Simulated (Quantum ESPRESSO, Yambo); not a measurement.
# GeS (puckered monolayer (GeS type)): the gap under biaxial strain, part 2 of 2

Does PBE give the same change of gap under biaxial strain as G0W0? The case is GeS (puckered monolayer (GeS type)).

Quantum ESPRESSO 7.5 and Yambo 5.3.0; PBE and many-body steps on it, plane waves. Known limits of the many-body steps: not at the basis limit; no spin-orbit coupling; bindings not settled in the k mesh.

So far. Step 7 (G0W0, strain -2 %): The gap on the mesh goes from 1.65 eV to 2.75 eV, a correction of +1.10 eV. Step 8 (Excitons, strain -2 %): The lowest state lies at 1.968 eV, 0.955 eV under the direct gap.

### 9. G0W0, strain +2 %

This step: G0W0 on PBE, plane waves, norm-conserving pseudopotentials.

The cell differs from the one that the last finished run ended in (a 4.369 → 4.547 Å, b 3.591 → 3.737 Å).

Contents of gw5.in:

```
HF_and_locXC
gw0
dyson
ppa
em1d
rim_cut
rim_w
RandQpts= 3000000
RandGvec= 100 RL
CUTGeo= "slab z"
RandGvecW= 9 RL
EXXRLvcs= 116 Ry
VXCRLvcs= 464 Ry
Chimod= "HARTREE"
% BndsRnXp
 1 | 92 |
%
NGsBlkXp= 403 RL
% LongDrXp
 1 | 1 | 0 |
%
% GbndRnge
 1 | 92 |
%
DysSolver= "n"
ExtendOut
PPAPntXp= 27.21138 eV
% QPkrange
 1 | 1 | 27 | 30 |
 3 | 3 | 27 | 30 |
%
```

Command:

```
> OMP_NUM_THREADS=2 mpirun -n 4 yambo -F gw5.in -J gw5 -C gw5 > gw5.log
```

The log of the run:

```text
 Yambo, version 5.3.0

 [02] CORE Variables Setup
 =========================

  [... cell, symmetries and grids as in the set-up ...]

  [02.05] Energies & Occupations
  ==============================

  [X] === General ===
  [X] Electronic Temperature                        :  0.000000  0.000000 [eV K]
  [X] Bosonic    Temperature                        :  0.000000  0.000000 [eV K]
  [X] Finite Temperature mode                       : no
  [X] El. density                                   :  0.23535E+24 [cm-3]
[...]
QP @ state[ 1 ] b range                          :  27  30
  QP @ state[ 2 ] K range                          :  3  3
  QP @ state[ 2 ] b range                          :  27  30
  GF energies kind                                 : Perdew, Burke & Ernzerhof(X)+Perdew, Burke & Ernzerhof(C)
  GF WF`s kind                                     : Perdew, Burke & Ernzerhof(X)+Perdew, Burke & Ernzerhof(C)
  Xs energies kind                                 : Perdew, Burke & Ernzerhof(X)+Perdew, Burke & Ernzerhof(C)
  Xs WF`s kind                                     : Perdew, Burke & Ernzerhof(X)+Perdew, Burke & Ernzerhof(C)

 [14] Game Over & Game summary
```

This step gave:

- G0W0 gap on the points computed: 3.364 eV
- starting gap on the mesh: 1.969 eV
- k of the valence top: 0, 0, 0
- k of the conduction bottom: 0, 0.3333, 0
- least direct G0W0 gap on the computed points: 3.396 eV

The gap on the mesh goes from 1.97 eV to 3.36 eV, a correction of +1.39 eV.

Again on this cell's own states.

### 10. Excitons, strain +2 %

This step: Bethe-Salpeter equation on PBE with a scissors shift, plane waves, norm-conserving pseudopotentials.

Contents of bse6.in:

```
optics
bss
bse
em1s
dipoles
rim_cut
rim_w
RandQpts= 3000000
RandGvec= 100 RL
CUTGeo= "slab z"
RandGvecW= 9 RL
Chimod= "HARTREE"
BSKmod= "SEX"
BSEmod= "resonant"
BSSmod= "d"
BSENGexx= 30 Ry
BSENGBlk= 4 Ry
% BSEQptR
 1 | 1 |
%
% BSEBands
 27 | 32 |
%
% BEnRange
 0 | 6 | eV
%
% BDmRange
 0.05 | 0.05 | eV
%
BEnSteps= 121
% BLongDir
 1 | 0 | 0 |
%
% BndsRnXs
 1 | 56 |
%
NGsBlkXs= 4 Ry
% LongDrXs
 1 | 1 | 0 |
%
% KfnQP_E
 1.331 | 1.0 | 1.0 |
%
WRbsWF
FFTGvecs= 52 Ry
```

Command:

```
> OMP_NUM_THREADS=2 mpirun -n 4 yambo -F bse6.in -J bse6 -C bse6 > bse6.log
```

The log of the run:

```text
 Yambo, version 5.3.0

 [02] CORE Variables Setup
 =========================

  [... cell, symmetries and grids as in the set-up ...]

  [02.05] Energies & Occupations
  ==============================

  [X] === General ===
  [X] Electronic Temperature                        :  0.000000  0.000000 [eV K]
  [X] Bosonic    Temperature                        :  0.000000  0.000000 [eV K]
  [X] Finite Temperature mode                       : no
  [X] El. density                                   :  0.23535E+24 [cm-3]
[...]
< -Wc [G = 5,G`=0] >-0.720761E-5  0.00000 * < -Wc [G = 6,G`=0] > 0.792665E-4  0.00000
     < -Wc [G = 7,G`=0] > 0.792665E-4  0.00000 * < -Wc [G = 8,G`=0] >-0.12986E-09  0.0000
     < -Wc [G = 9,G`=0] >-0.12507E-09  0.0000

    [09.01.05.04] Screened interaction header I/O
    =============================================

    [09.01.05.05] Main kernel loop
    ==============================

    [09.01.05.06] Wave-Function Phases
    ==================================

    [BSE] WF phases found       :  76.56250 [o/o]

   [09.01.06] BSE solver(s) @q1
   ============================

   [09.01.07] Diago Solver @q1
   ===========================

 [12] Game Over & Game summary
```

This step gave:

```yaml
transitions_in_the_window: 288
direct_gap_of_the_transition_levels: 3.395 eV
lowest_state: 2.383 eV
first_strong_exciton_over_a_fiftieth_of_the_strongest_listed: 2.383 eV
binding_of_the_lowest_state_below_the_direct_gap: 1.012 eV
```

The lowest state lies at 2.383 eV, 1.012 eV under the direct gap.

### 11. The series

One mesh (6×6×1), Godby-Needs plasmon pole, 92 bands in every cell; biaxial strain per length. Bindings count from the shifted direct gap of the exciton run.

```
strain (%)  PBE gap (eV)  G0W0 gap (eV)  least direct G0W0 gap (eV)                  G0W0 edges  lowest exciton (eV)  binding (eV)
        -2         1.649          2.748                       2.923  (0.333, 0.000, 0.000) to Γ                1.968         0.955
        +0         1.875          3.181                       3.181                      Γ to Γ                2.195         0.986
        +2         1.969          3.364                       3.396  Γ to (0.000, 0.333, 0.000)                2.383         1.012
```

### 12. What came out

| Property | Result |
| --- | --- |
| slope under compression | +113 (PBE) and +216 (G0W0) meV per % |
| slope under tension | +47 (PBE) and +92 (G0W0) meV per % |
| GW settings, unstrained cell | 6×6×1 mesh, 92 bands |
| known limits | not at the basis limit; no spin-orbit coupling |

What this shows: On the side of compression the slopes of gap against strain are +113 (PBE) and +216 (G0W0) meV per %. On the side of tension the slopes of gap against strain are +47 (PBE) and +92 (G0W0) meV per %. The G0W0 edges are not at the same points in all cells. The lowest exciton goes from 1.97 eV to 2.38 eV and its binding from 0.96 eV to 1.01 eV, on one mesh that does not settle the binding. Gaps are read on the mesh, so a valley between its points is missed. Bands and cutoff are finite, so the gap is not at the basis limit. The miss can reach some tenths of an eV and take either sign; the mesh is an error of its own. In the G0W0 run levels were corrected at 2 k points alone, so a gap called «on the mesh» is the least over those, and an edge elsewhere would be missed. A denser mesh or path gives a starting gap of 1.75 eV: the GW mesh misses a band edge, so its gaps are not the fundamental one. The many-body steps are scalar-relativistic: spin-orbit coupling is not in them.

[Paths, hosts, dates, memory and timing lines, banners, echoed tables and standing remarks are left out of the program output.]

[Logs are printed without paths, hosts, clocks, repeated set-up lines and the standing remarks that a program may print on its own settings, such as how far it seeks lower states.]

[Runs of the session that timed out or met a known fault of the program may be left out.]

[Hosts, paths, dates, database ids (printed as entryN), source tags and the programs' standing remarks are cut or masked in the printed files.]
